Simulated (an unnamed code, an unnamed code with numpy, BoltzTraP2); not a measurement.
# SnCl2 (invented, CdI2 type): deformation potentials from strained cells, part 2 of 2

Wanted: volume and shear deformation potentials of SnCl2 (invented, CdI2 type), with elastic constants from the same runs. The cell was relaxed beforehand at this level; its volume lies 10.8 % over that of the starting entry.

unnamed code; DFT PBEsol, scalar-relativistic, plane waves, PAW.

So far. Step 5 (Strained cell: uniform, -0.5 %): The pressure is 0.15 GPa.

## (8) Strained cell: along z, +0.5 % (continued)

From the run's Fermi level; bands 1 to 14 are filled. Levels at the listed points:

```
    k1      k2   k3  band 12 (eV)  band 13 (eV)  band 14 (eV)  band 15 (eV)  band 16 (eV)  band 17 (eV)
     0       0  0.5        -3.226        -3.226        -1.592         1.023         2.847         2.847
0.3333  0.3333  0.5        -2.935        -2.935        -1.023          3.08          3.08         3.486
```

## (9) Strained cell: along z, -0.5 %

The same strain reversed: the difference of the two runs gives the linear term.

The cell differs from the one that the last finished run ended in (c 6.226 → 6.164 Å).

File input.yaml:

```yaml
crystal:
  lattice:
    - [4.2040021471, 0.0, 0.0]
    - [-2.1020010735, 3.640772657, 0.0]
    - [0.0, 0.0, 6.1638534367]
  atoms:
    - { symbol: Sn, position: [0.0, 0.0, 0.0] }
    - { symbol: Cl, position: [0.3333333333, 0.6666666667, 0.2400596273] }
    - { symbol: Cl, position: [0.6666666667, 0.3333333333, 0.7599403727] }
kpoints:
  mp_grid: { grid: [6, 6, 4] }
hamiltonian:
  xc: pbesol
scf:
  occupations: { method: gaussian, width: 0.01 }
  n_extra_bands: 6
output:
  forces: true
  stress: true
  eigenvalues: true
  eigenstates: { kpoints: [[0.0, 0.0, 0.5], [0.333333333, 0.333333333, 0.5]] }
  write_potential: true
  volumetric_format: npy
relax:
  adjacent_minimum: "off"
  f_tol: 0.002
  max_steps: 30
```

Run with:

```bash
> dft run input.yaml --threads 2 --pin off --max-ram 5120MiB --backend cpu --events-out ev --progress --plain --runs-dir out
```

Numbers of over 12 decimals in the logs are rounded to 6 here.

Log:

```text
[...]
Crystal: 3 atoms, lattice volume = 94.343 Å³
Basis set: ecut = 420 eV, 1839 PW (Γ), exchange–correlation on 60×60×90 points (8 copies of the dense FFT grid, shifted against one another)
Bands: 20, of which v1, the nominal top of the filled ones, is band 14 counted from 1 (13 counted from 0)
Symmetry: 12 space group operations
[...]
k-point 23: bands = [... 10 lower, -0.3801, 1.0721, 1.0721, 2.9795, 7.0664, 7.0664, 7.4725, 11.2759, ... 2 higher]
--- Relaxed structure (3 steps of the walk, 3 accepted, 0 SCFs on fresh bases) ---
  F+E_penalty+E_count = -8074.19978173 eV   max|allowed force component| = 4.710e-5 eV/Å
  atoms:
    - { symbol: Sn, position: [0, 0, 0.0] }
    - { symbol: Cl, position: [0.333333, 0.666667, 0.241230] }
    - { symbol: Cl, position: [0.666667, 0.333333, 0.758770] }
[key lines of the parts left out:]
SCF converged after 4 iterations
Free energy (F): -8074.199782 eV
Fermi energy:    3.995456 eV
P = ⅓ Tr σ = 0.0138 GPa (0.138 kbar)
```

Run time: 2.9 s. Hardware: 2 threads of Intel Xeon Platinum 8488C (Sapphire Rapids), shared host; peak memory 0.44 GiB; 5.4 s of CPU time.

From the run's Fermi level; bands 1 to 14 are filled. Levels at the listed points:

```
    k1      k2   k3  band 12 (eV)  band 13 (eV)  band 14 (eV)  band 15 (eV)  band 16 (eV)  band 17 (eV)
     0       0  0.5        -3.227        -3.227        -1.574         1.016         2.838         2.838
0.3333  0.3333  0.5        -2.923        -2.923        -1.016         3.071         3.071         3.477
```

## (10) Deformation potentials

Levels of different cells share no zero. Differences between bands need none; single edges are taken against the potential at the nuclei and a deep semicore band.

This step: DFT PBEsol, scalar-relativistic, plane waves, PAW (unnamed code with numpy post-processing).

This step gave:

```yaml
conduction_volume_potential: -0.718 eV, from the deepest semicore band
valence_volume_potential: -0.266 eV, from the deepest semicore band
longitudinal_constants: 29.3, 29.3, 3.1 GPa, along x, y and z of the run's Cartesian frame, ions relaxed
modulus_for_uniform_scaling_voigt: 9.5 GPa
bulk_modulus: 3 GPa
volume_deformation_potential_of_the_gap: -0.453 eV, dE_gap/dlnV
```

Central differences at +-0.005; hydro per unit volume strain; mean over a degenerate set; potential at the nuclei: smooth potential under a Gaussian of 0.2 Å, mean over atoms; neither reference gives absolute potentials. Deformation, by row:

```
strain        band  point  kx (Å⁻¹)  ky (Å⁻¹)  kz (Å⁻¹)  dE/d(strain), from the electrostatic potential at the nuclei (eV)  the same from the deepest semicore band (eV)  lowest branch less the mean (eV)  highest branch less the mean (eV)
 hydro  conduction      A         0         0    -0.507                                                             -1.616                                        -0.718                                 -                                  -
 hydro     valence      H    -0.996         0    -0.507                                                             -1.163                                        -0.266                                 -                                  -
    xx  conduction      A         0         0    -0.507                                                             -2.593                                         -1.34                                 -                                  -
    xx     valence      H    -0.996         0    -0.507                                                             -1.146                                         0.107                                 -                                  -
    zz  conduction      A         0         0    -0.507                                                              0.345                                         0.467                                 -                                  -
    zz     valence      H    -0.996         0    -0.507                                                             -1.083                                        -0.961                                 -                                  -
```

One per cent more volume, by uniform scaling, moves the gap of 2.04 eV by -5 meV.

## (11) Outcome

```
conduction volume potential             : -0.718 eV, from the deepest semicore band
valence volume potential                : -0.266 eV, from the deepest semicore band
longitudinal constants                  : 29.3, 29.3, 3.1 GPa, along x, y and z of the run's Cartesian frame, ions relaxed
modulus for uniform scaling (Voigt)     : 9.5 GPa
bulk modulus                            : 3 GPa
volume deformation potential of the gap : -0.453 eV, dE_gap/dlnV
```

The gap changes by -0.45 eV per unit of uniform volume strain; no pressure coefficient is given, since the simple scheme used here fails for monoclinic and triclinic cells, for very soft cells and where levels near the edge can cross. Uniform shrinking of the cell opens the gap. Differences between bands need no reference. Shifts of a single edge depend on the reference, and neither one used here is absolute. Spin–orbit coupling is left out, which can shift and split bands of the heavier elements. The structure was built on a prototype and is not known to exist; its stability against other structures was not tested. If the crystal is layered, the relaxed spacing and all that follows from it lack the dispersion forces that bind the layers.

[Launcher and loader lines and one remark on files are left out of these logs.]

[Logs are printed without paths, hosts, clocks, repeated set-up lines and the standing remarks that a program may print on its own settings, such as how far it seeks lower states.]

[Hosts, paths, dates, database ids (printed as entryN), source tags and the programs' standing remarks are cut or masked in the printed files.]
